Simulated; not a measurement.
## Ta wire along [100], 8 atoms a period: bands by functional and under strain

Aim: is the Ta wire along [100], 8 atoms a period a metal or a semiconductor?

Method: DFT PBE, plane waves, PAW; relaxation of a wire's period, in the first sound run; inputs show where later runs differ.

### 1. The structure

The cell holds 8 atoms: 8 Ta. Its edges and angles: a = 11.780 Å, b = 11.780 Å, c = 3.320 Å, α = 90.0°, β = 90.0°, γ = 90.0°. Vacuum lies along a and b. The structure's axis is c.

### 2. Relaxation of atoms and period

Band widths follow the bond lengths, so the wire is relaxed first. The atoms and the third cell vector are free; the box across stays fixed as vacuum. A Fermi-Dirac smearing is set since the result may be a metal. The pressure printed is a third of the stress's trace over the whole box, vacuum included; only the stress along the axis is relaxed.

The input, input.yaml:

```yaml
crystal:
  lattice:
    - [11.78, 0.0, 0.0]
    - [0.0, 11.78, 0.0]
    - [0.0, 0.0, 3.32]
  atoms:
    - { symbol: Ta, position: [0.429541596, 0.429541596, 0.0] }
    - { symbol: Ta, position: [0.429541596, 0.711375212, 0.0] }
    - { symbol: Ta, position: [0.711375212, 0.429541596, 0.0] }
    - { symbol: Ta, position: [0.711375212, 0.711375212, 0.0] }
    - { symbol: Ta, position: [0.288624788, 0.288624788, 0.5] }
    - { symbol: Ta, position: [0.288624788, 0.570458404, 0.5] }
    - { symbol: Ta, position: [0.570458404, 0.288624788, 0.5] }
    - { symbol: Ta, position: [0.570458404, 0.570458404, 0.5] }
kpoints:
  mp_grid: { grid: [1, 1, 25] }
scf:
  occupations: { method: fermi_dirac, width: 0.05 }
hamiltonian:
  xc: pbe
relax:
  cell: { fix: [a, b, alpha, beta, gamma] }
  max_steps: 60
```

On the command line:

```sh
dft run input.yaml --threads 8 --pin off --max-ram 16384MiB --backend cpu --events-out ev --progress --plain --runs-dir out
```

Numbers of over 12 decimals in the logs are rounded to 6 here.

The log of the run:

```text
Engine: dft, x86_64-unknown-linux-gnu
Pseudopotentials: kind: paw
Pseudopotential: Ta, paw, valence charge 13, recommended cutoff 420 eV (normal), Ta.paw
Functional definition: PBE
  parameter kappa = 0.804
  parameter beta = 0.066725
  exchange = pbe_x(kappa = kappa, mu = beta*pi^2/3)
  correlation = pbe_c(beta = beta)
Crystal: 8 atoms, lattice volume = 460.711 Å³
Basis set: ecut = 420 eV, 9067 PW (Γ), exchange–correlation on 160×160×48 points (8 copies of the dense FFT grid, shifted against one another)
Bands: 63, of which v1, the nominal top of the filled ones, is band 52 counted from 1 (51 counted from 0)
Symmetry: 8 space group operations
Space group: Cmcm (ITA 63), of the structure as read, at distance tolerance 7.7e-5 Å
k-points: 13 of 25
Non-local potential: Ta, projectors of the file, l = 0: 3, l = 1: 2, l = 2: 2, l = 3: 1
PAW form: soft (Blöchl's): semilocal exchange-correlation on the pseudo side does not see the compensation charge
PAW one-centre angular grid: Ta, 590 points (default); XC on 64 Gauss nodes
Initial density: superposition of atomic densities (neutral atoms: chi_scale 0, normalization atom), corrected by the library's trained network
Initial wavefunctions: pseudopotential atomic-orbital guess
Functional: x = pbe(κ = 0.804, μ = 0.219515), c = pbe(β = 0.066725)
SCF iter   1: F=—  HF=-79441.615748 eV  |F-HF|=—  |Δ(HF+E_count)|=         —  Δρ=6.36e-3  dr2=4.37e-1  ethr=1.77e-3  ⟨swp⟩=10.4  Hψ=3610  notcnv=0
preconditioner: auto → LDOS  [metal: Δε(μ)=0.021 eV  Ē_g=2.700 eV  σ=0.050 eV  W_gap=0.10  n_scr=62 (ndim 8)  ℏωp=10.9 eV  f_vac=0.448  D(μ)=14.56/eV (n_scr^D=110)  β→1.0]
SCF iter   2: F=—  HF=-79441.578430 eV  |F-HF|=—  |Δ(HF+E_count)|=   3.73e-2  Δρ=2.69e-3  dr2=6.45e-2  ethr=4.21e-4  ⟨swp⟩=3.8  Hψ=1436  notcnv=0
SCF iter   3: F=—  HF=-79441.577893 eV  |F-HF|=—  |Δ(HF+E_count)|=   5.37e-4  Δρ=9.25e-4  dr2=1.71e-2  ethr=6.21e-5  ⟨swp⟩=2.1  Hψ=1446  notcnv=0
SCF iter   4: F=—  HF=-79441.577501 eV  |F-HF|=—  |Δ(HF+E_count)|=   3.93e-4  Δρ=4.94e-4  dr2=2.84e-3  ethr=1.65e-5  ⟨swp⟩=2.0  Hψ=1053  notcnv=0
SCF iter   5: F=—  HF=-79441.577478 eV  |F-HF|=—  |Δ(HF+E_count)|=   2.22e-5  Δρ=1.25e-4  dr2=2.70e-4  ethr=2.73e-6  ⟨swp⟩=2.2  Hψ=1110  notcnv=0
SCF iter   6: F=—  HF=-79441.577515 eV  |F-HF|=—  |Δ(HF+E_count)|=   3.70e-5  Δρ=5.21e-5  dr2=4.85e-5  ethr=2.60e-7  ⟨swp⟩=2.2  Hψ=1134  notcnv=0
SCF iter   7: F=—  HF=-79441.577561 eV  |F-HF|=—  |Δ(HF+E_count)|=   4.54e-5  Δρ=1.81e-5  dr2=1.91e-6  ethr=4.66e-8  ⟨swp⟩=2.1  Hψ=1098  notcnv=0
SCF iter   8: F=—  HF=-79441.577563 eV  |F-HF|=—  |Δ(HF+E_count)|=   2.13e-6  Δρ=7.08e-6  dr2=3.16e-7  ethr=1.83e-9  ⟨swp⟩=2.9  Hψ=1483  notcnv=0
SCF iter   9: F=-79441.577563 eV  HF=-79441.577563 eV  |F-HF|=1.12e-8  |Δ(HF+E_count)|=   3.42e-7  Δρ=2.36e-6  dr2=5.86e-8  ethr=9.62e-11  ⟨swp⟩=6.1  Hψ=3069  notcnv=0
SCF 1 converged in 9 iterations: F = -79441.577563 eV  dr2 = 5.86e-8
  greatest PAW one-centre occupation: 0.999 electrons in one spin orbital (limit 2), on the Ta atom at site 7 (counted from 0), in its partial waves of l = 0
relax step   1: F+E_penalty+E_count = -79441.57756323 eV  Δ(F+E_penalty+E_count) = +0.000e0 eV  max|allowed force component| = 2.049e0 eV/Å  Δτ_max = 0.0000 Å  P = -7.259 GPa  Ω = 460.711 Å³  fix = [a, b, alpha, beta, gamma]  reactions: a -6.186, b -6.186 GPa; gamma +1.765 GPa/rad  (9 SCF iters, dr2 threshold 1.00e-7 eV, accepted)
Crystal: 8 atoms, lattice volume = 444.893 Å³
Basis set: ecut = 420 eV, 8755 PW (Γ), exchange–correlation on 160×160×48 points (8 copies of the dense FFT grid, shifted against one another)
Initial density: handed on by an earlier stage of this run
Initial wavefunctions: those handed on with the density
SCF iter   1: F=—  HF=-79443.834545 eV  |F-HF|=—  |Δ(HF+E_count)|=         —  Δρ=1.58e-2  dr2=5.89e0  ethr=3.10e-3  ⟨swp⟩=10.8  Hψ=3968  notcnv=0
preconditioner: auto → LDOS  [metal: Δε(μ)=0.018 eV  Ē_g=3.158 eV  σ=0.050 eV  W_gap=0.09  n_scr=66 (ndim 8)  ℏωp=11.1 eV  f_vac=0.482  D(μ)=12.55/eV (n_scr^D=82)  β→1.0]
SCF iter   2: F=—  HF=-79443.448814 eV  |F-HF|=—  |Δ(HF+E_count)|=   3.86e-1  Δρ=8.68e-3  dr2=1.22e0  ethr=3.10e-3  ⟨swp⟩=3.6  Hψ=1437  notcnv=0  defer=2
SCF iter   3: F=—  HF=-79443.380182 eV  |F-HF|=—  |Δ(HF+E_count)|=   6.86e-2  Δρ=2.46e-3  dr2=1.09e-1  ethr=1.17e-3  ⟨swp⟩=3.1  Hψ=1281  notcnv=0  defer=2
SCF iter   4: F=—  HF=-79443.371517 eV  |F-HF|=—  |Δ(HF+E_count)|=   8.66e-3  Δρ=6.69e-4  dr2=6.61e-3  ethr=1.05e-4  ⟨swp⟩=2.5  Hψ=1278  notcnv=0  defer=2
SCF iter   5: F=—  HF=-79443.372288 eV  |F-HF|=—  |Δ(HF+E_count)|=   7.71e-4  Δρ=2.53e-4  dr2=9.84e-4  ethr=6.36e-6  ⟨swp⟩=2.1  Hψ=1126  notcnv=0  defer=1
SCF iter   6: F=—  HF=-79443.372333 eV  |F-HF|=—  |Δ(HF+E_count)|=   4.53e-5  Δρ=8.44e-5  dr2=9.67e-5  ethr=9.47e-7  ⟨swp⟩=2.0  Hψ=1086  notcnv=0  defer=1
SCF iter   7: F=—  HF=-79443.372375 eV  |F-HF|=—  |Δ(HF+E_count)|=   4.16e-5  Δρ=4.21e-5  dr2=2.80e-5  ethr=9.30e-8  ⟨swp⟩=2.3  Hψ=1172  notcnv=0  defer=1
SCF iter   8: F=—  HF=-79443.372374 eV  |F-HF|=—  |Δ(HF+E_count)|=   4.33e-7  Δρ=1.11e-5  dr2=1.09e-6  ethr=2.69e-8  ⟨swp⟩=2.0  Hψ=1105  notcnv=0  defer=1
SCF iter   9: F=-79443.372374 eV  HF=-79443.372374 eV  |F-HF|=4.66e-9  |Δ(HF+E_count)|=   3.46e-7  Δρ=4.19e-6  dr2=1.43e-7  ethr=7.69e-10  ⟨swp⟩=5.9  Hψ=3190  notcnv=0
SCF 2 converged in 9 iterations: F = -79443.372374 eV  dr2 = 1.43e-7
  greatest PAW one-centre occupation: 1.000 electrons in one spin orbital (limit 2), on the Ta atom at site 7 (counted from 0), in its partial waves of l = 0
relax step   2: F+E_penalty+E_count = -79443.37237447 eV  Δ(F+E_penalty+E_count) = -1.795e0 eV  max|allowed force component| = 6.297e-1 eV/Å  Δτ_max = 0.1949 Å  P = -1.586 GPa  Ω = 444.893 Å³  energy of the carried Pulay correction = +1.587e-3 eV  fix = [a, b, alpha, beta, gamma]  reactions: a -0.942, b -0.942 GPa; gamma +1.001 GPa/rad  (9 SCF iters, dr2 threshold 8.00e-7 eV, accepted)
Crystal: 8 atoms, lattice volume = 422.452 Å³
Basis set: ecut = 420 eV, 8235 PW (Γ), exchange–correlation on 160×160×48 points (8 copies of the dense FFT grid, shifted against one another)
SCF iter   1: F=—  HF=-79443.886743 eV  |F-HF|=—  |Δ(HF+E_count)|=         —  Δρ=1.53e-2  dr2=3.40e0  ethr=3.10e-3  ⟨swp⟩=11.2  Hψ=4193  notcnv=0
preconditioner: auto → LDOS  [metal: Δε(μ)=0.032 eV  Ē_g=3.269 eV  σ=0.050 eV  W_gap=0.16  n_scr=58 (ndim 8)  ℏωp=11.4 eV  f_vac=0.480  D(μ)=13.37/eV (n_scr^D=110)  β→1.0]
SCF iter   2: F=—  HF=-79443.642186 eV  |F-HF|=—  |Δ(HF+E_count)|=   2.45e-1  Δρ=6.00e-3  dr2=5.63e-1  ethr=3.10e-3  ⟨swp⟩=3.4  Hψ=1374  notcnv=0  defer=5
SCF iter   3: F=—  HF=-79443.616211 eV  |F-HF|=—  |Δ(HF+E_count)|=   2.60e-2  Δρ=2.42e-3  dr2=1.18e-1  ethr=5.41e-4  ⟨swp⟩=3.3  Hψ=1350  notcnv=0  defer=5
SCF iter   4: F=—  HF=-79443.605383 eV  |F-HF|=—  |Δ(HF+E_count)|=   1.08e-2  Δρ=6.44e-4  dr2=5.26e-3  ethr=1.13e-4  ⟨swp⟩=2.0  Hψ=1266  notcnv=0  defer=5
SCF iter   5: F=—  HF=-79443.605290 eV  |F-HF|=—  |Δ(HF+E_count)|=   9.37e-5  Δρ=2.02e-4  dr2=4.43e-4  ethr=5.06e-6  ⟨swp⟩=2.1  Hψ=1072  notcnv=0  defer=5
SCF iter   6: F=—  HF=-79443.605510 eV  |F-HF|=—  |Δ(HF+E_count)|=   2.20e-4  Δρ=8.26e-5  dr2=5.28e-5  ethr=4.26e-7  ⟨swp⟩=2.0  Hψ=1110  notcnv=0  defer=5
SCF iter   7: F=—  HF=-79443.605548 eV  |F-HF|=—  |Δ(HF+E_count)|=   3.81e-5  Δρ=3.13e-5  dr2=7.27e-6  ethr=5.07e-8  ⟨swp⟩=2.6  Hψ=1439  notcnv=0  defer=5
SCF iter   8: F=—  HF=-79443.605553 eV  |F-HF|=—  |Δ(HF+E_count)|=   5.33e-6  Δρ=1.14e-5  dr2=1.01e-6  ethr=6.99e-9  ⟨swp⟩=2.2  Hψ=1203  notcnv=0  defer=5
SCF iter   9: F=-79443.605554 eV  HF=-79443.605554 eV  |F-HF|=2.42e-8  |Δ(HF+E_count)|=   5.80e-7  Δρ=3.30e-6  dr2=1.11e-7  ethr=7.69e-10  ⟨swp⟩=5.0  Hψ=2950  notcnv=0
SCF 3 converged in 9 iterations: F = -79443.605554 eV  dr2 = 1.11e-7
relax step   3: F+E_penalty+E_count = -79443.60555378 eV  Δ(F+E_penalty+E_count) = -2.332e-1 eV  max|allowed force component| = 8.843e-1 eV/Å  Δτ_max = 0.1687 Å  P = +1.146 GPa  Ω = 422.452 Å³  energy of the carried Pulay correction = +3.935e-3 eV  fix = [a, b, alpha, beta, gamma]  reactions: a +1.021, b +1.021 GPa; gamma -0.853 GPa/rad  (9 SCF iters, dr2 threshold 8.00e-7 eV, accepted)
[...]
relax step   4: F+E_penalty+E_count = -79443.73011984 eV  Δ(F+E_penalty+E_count) = -1.246e-1 eV  max|allowed force component| = 1.912e-1 eV/Å  Δτ_max = 0.0869 Å  P = -0.212 GPa  Ω = 426.460 Å³  energy of the carried Pulay correction = +3.507e-3 eV  fix = [a, b, alpha, beta, gamma]  reactions: a -0.188, b -0.188 GPa; gamma -0.117 GPa/rad  (8 SCF iters, dr2 threshold 8.00e-7 eV, accepted)
[...]
relax step   5: F+E_penalty+E_count = -79443.73605448 eV  Δ(F+E_penalty+E_count) = -5.935e-3 eV  max|allowed force component| = 3.523e-2 eV/Å  Δτ_max = 0.0077 Å  P = -0.227 GPa  Ω = 424.865 Å³  energy of the carried Pulay correction = +3.677e-3 eV  fix = [a, b, alpha, beta, gamma]  reactions: a -0.252, b -0.252 GPa; gamma -0.066 GPa/rad  (6 SCF iters, dr2 threshold 8.00e-7 eV, accepted)
[...]
relax step   6: F+E_penalty+E_count = -79443.73691973 eV  Δ(F+E_penalty+E_count) = -8.653e-4 eV  max|allowed force component| = 1.757e-2 eV/Å  Δτ_max = 0.0043 Å  P = -0.135 GPa  Ω = 423.734 Å³  energy of the carried Pulay correction = +3.798e-3 eV  fix = [a, b, alpha, beta, gamma]  reactions: a -0.201, b -0.201 GPa; gamma -0.022 GPa/rad  (6 SCF iters, dr2 threshold 7.88e-8 eV, accepted)
[...]
relax step   7: F+E_penalty+E_count = -79443.73698531 eV  Δ(F+E_penalty+E_count) = -6.558e-5 eV  max|allowed force component| = 2.863e-3 eV/Å  Δτ_max = 0.0018 Å  P = -0.118 GPa  Ω = 423.886 Å³  energy of the carried Pulay correction = +3.782e-3 eV  fix = [a, b, alpha, beta, gamma]  reactions: a -0.177, b -0.177 GPa; gamma -0.011 GPa/rad  (6 SCF iters, dr2 threshold 1.93e-8 eV, accepted)
Initial wavefunctions: pseudopotential atomic-orbital guess (no wavefunctions were taken with the density)
iter 1 solved again at ethr=1.11e-6 eV; its pass at ethr=3.10e-3 eV (dr2=1.15e-3 eV) is discarded
SCF iter   1: F=—  HF=-79443.734821 eV  |F-HF|=—  |Δ(HF+E_count)|=         —  Δρ=6.33e-5  dr2=1.82e-6  ethr=1.11e-6  ⟨swp⟩=4.6  Hψ=6222  notcnv=0
eigensolver tolerance schedule: the retry pair's looser diagonalisation over-reported the residual by 631.73 of it (diagonalisation noise at 0.29 of the residual, at the tolerance the schedule requests for it); recorded, not acted on — ethr = c·dr2/N_el stays at c = 1.0e-1
preconditioner: auto → LDOS  [metal: Δε(μ)=0.035 eV  Ē_g=3.113 eV  σ=0.050 eV  W_gap=0.17  n_scr=58 (ndim 8)  ℏωp=11.4 eV  f_vac=0.474  D(μ)=11.55/eV (n_scr^D=74)  β→1.0]
SCF iter   2: F=—  HF=-79443.734805 eV  |F-HF|=—  |Δ(HF+E_count)|=   1.51e-5  Δρ=4.64e-6  dr2=4.96e-8  ethr=1.75e-9  ⟨swp⟩=3.1  Hψ=1722  notcnv=0
SCF iter   3: F=—  HF=-79443.734805 eV  |F-HF|=—  |Δ(HF+E_count)|=   6.32e-9  Δρ=1.17e-6  dr2=1.27e-8  ethr=4.77e-11  ⟨swp⟩=2.6  Hψ=1572  notcnv=0
SCF iter   4: F=—  HF=-79443.734805 eV  |F-HF|=—  |Δ(HF+E_count)|=   1.86e-9  Δρ=3.26e-7  dr2=1.54e-9  ethr=1.22e-11  ⟨swp⟩=2.5  Hψ=1439  notcnv=0
SCF iter   5: F=-79443.734805 eV  HF=-79443.734805 eV  |F-HF|=8.73e-11  |Δ(HF+E_count)|=  1.89e-10  Δρ=1.04e-7  dr2=3.77e-11  ethr=1.00e-12  ⟨swp⟩=4.6  Hψ=3881  notcnv=0
SCF 8 converged in 5 iterations: F = -79443.734805 eV  dr2 = 3.77e-11
relax step   8: F+E_penalty+E_count = -79443.73480542 eV  Δ(F+E_penalty+E_count) = +2.180e-3 eV  max|allowed force component| = 2.670e-3 eV/Å  Δτ_max = 0.0000 Å  P = -0.124 GPa  Ω = 423.886 Å³  fix = [a, b, alpha, beta, gamma]  reactions: a -0.180, b -0.180 GPa; gamma -0.011 GPa/rad  stress off target by 1.28e-2 GPa on what of the cell is left free  SCF on the basis re-selected at this cell (its energy is not comparable with the rows above)  (5 SCF iters)
basis re-selected at this cell: Δ(F+E_penalty+E_count) = +2.180e-3 eV, ΔP = -0.006 GPa vs the last step (what re-selecting the basis moved, of the pressure what is left beyond the Pulay correction that the steps carried, after the strain that the cell walked since its last selection, with what the two solves' SCF thresholds leave and, on support functions, any second-order correction that the steps lacked; it is no m [...]
SCF converged after 5 iterations
Free energy (F): -79443.734805 eV
Harris-Foulkes:  -79443.734805 eV  (|F-HF|=8.73e-11)
Internal energy: -79443.637470 eV  (E = F + TS)
E sigma→0 (E₀):  -79443.686138 eV
Entropy (-TS):   -0.097336 eV (-12.167 meV/atom)
Fermi energy:    4.254891 eV
--- Per-component energies (eV) ---
  E_band       = -2375.865228
  E_kinetic    = 2913.977828
  E_local      = -31270.666424  (includes V_loc(G=0)·N_el)
  E_nonlocal   = 124.317762
  E_hartree    = 14185.682902
  E_xc         = -1733.820142
  E_vxc        = -1613.642789  (∫ρ·V_xc dr)
  E_paw        = -67172.305738  (= ΣΔE_a)
  E_vpaw       = -901.218712  (= ΣTr[D̂ρ^β])
  E_aug_tail   = 0.001214  (compensation charges beyond the density's cutoff)
  E_ewald      = 3509.175128
  E_smearing   = -0.097336  (= −TS)
  E_closure    = -0.000000  (closes the sum)
  Σ components = -79443.734805   (vs F -79443.734805, Δ=0.00e0)
--- Forces (eV/Å), atoms counted from 1 ---
  atom   1  Ta     0.00140137     0.00140137     0.00000000
  atom   2  Ta     0.00100011    -0.00267018     0.00000000
  atom   3  Ta    -0.00267018     0.00100011    -0.00000000
  atom   4  Ta     0.00084400     0.00084400     0.00000000
  atom   5  Ta    -0.00084400    -0.00084400    -0.00000000
  atom   6  Ta     0.00267018    -0.00100011     0.00000000
  atom   7  Ta    -0.00100011     0.00267018    -0.00000000
  atom   8  Ta    -0.00140137    -0.00140137    -0.00000000
  max |Σ_I F_I| component: 4.34e-19 eV/Å
--- Stress (GPa, compression-positive) ---
       -0.179815       0.010961      -0.000000
        0.010961      -0.179815      -0.000000
       -0.000000      -0.000000      -0.012805
  P = ⅓ Tr σ = -0.1241 GPa (-1.241 kbar)
--- Relaxed structure (7 steps of the walk, 7 accepted, 1 SCFs on fresh bases) ---
  F+E_penalty+E_count = -79443.73480542 eV   max|allowed force component| = 2.670e-3 eV/Å   (the final SCF, on the basis selected at the relaxed cell)
  cell:  # Å, volume = 423.8859 Å³
    - [11.78, 0, 0]
    - [0, 11.78, 0]
    - [0, 0, 3.054628]
  atoms:
    - { symbol: Ta, position: [0.431258, 0.431258, 0] }
    - { symbol: Ta, position: [0.430805, 0.709074, 0] }
    - { symbol: Ta, position: [0.709074, 0.430805, 0] }
    - { symbol: Ta, position: [0.695442, 0.695442, 0] }
    - { symbol: Ta, position: [0.304558, 0.304558, 0.500000] }
    - { symbol: Ta, position: [0.290926, 0.569195, 0.500000] }
    - { symbol: Ta, position: [0.569195, 0.290926, 0.500000] }
    - { symbol: Ta, position: [0.568742, 0.568742, 0.500000] }
```

Run time: 10 s. Hardware: 8 threads of AMD EPYC 9R45, shared host; peak memory 1.6 GiB.

Relaxation path:

```tsv
step	energy less that of the first step (eV)	largest force component (eV/Å)	pressure (GPa)	volume (Å³)
1	0.0000	2.0488	-7.26	460.71
2	-1.7948	0.6297	-1.59	444.89
3	-2.0280	0.8843	1.15	422.45
4	-2.1526	0.1912	-0.21	426.46
5	-2.1585	0.0352	-0.23	424.87
6	-2.1594	0.0176	-0.13	423.73
7	-2.1594	0.0029	-0.12	423.89
8*	-2.1572	0.0027	-0.12	423.89
```

Relaxation steps marked * repeat the geometry before them on a plane-wave basis chosen anew for their cell, so energy and pressure can jump there.

The run keeps the 8 symmetry operations that it works with, so distortions that break them were not tested.

```tsv
cell as run	before	after	change
c (Å)	3.320	3.055	-8.0 %
```

The atoms that moved most (Å, along periodic axes as changes of fractional coordinates times the final cell, across vacuum about the mean position):

```tsv
atom	dx	dy	dz	length
Ta5	0.188	0.188	0.000	0.265
Ta4	-0.188	-0.188	0.000	0.265
Ta6	0.027	-0.015	0.000	0.031
Ta7	-0.015	0.027	0.000	0.031
Ta2	0.015	-0.027	0.000	0.031
Ta3	-0.027	0.015	0.000	0.031
Ta8	-0.020	-0.020	0.000	0.029
Ta1	0.020	0.020	0.000	0.029
```

Numbers from this step:

| Item | Value |
| --- | --- |
| energy at zero smearing | -79443.6861 eV |
| cell length along the wire | 3.055 Å |

The cell's length comes to 3.055 Å with spin left out.

(Continued in part 2 of 4.)

[Logs are printed without paths, hosts, clocks, repeated set-up lines and the standing remarks that a program may print on its own settings, such as how far it seeks lower states.]

[Hosts, paths, dates, database ids (printed as entryN), source tags and the programs' standing remarks are cut or masked in the printed files.]
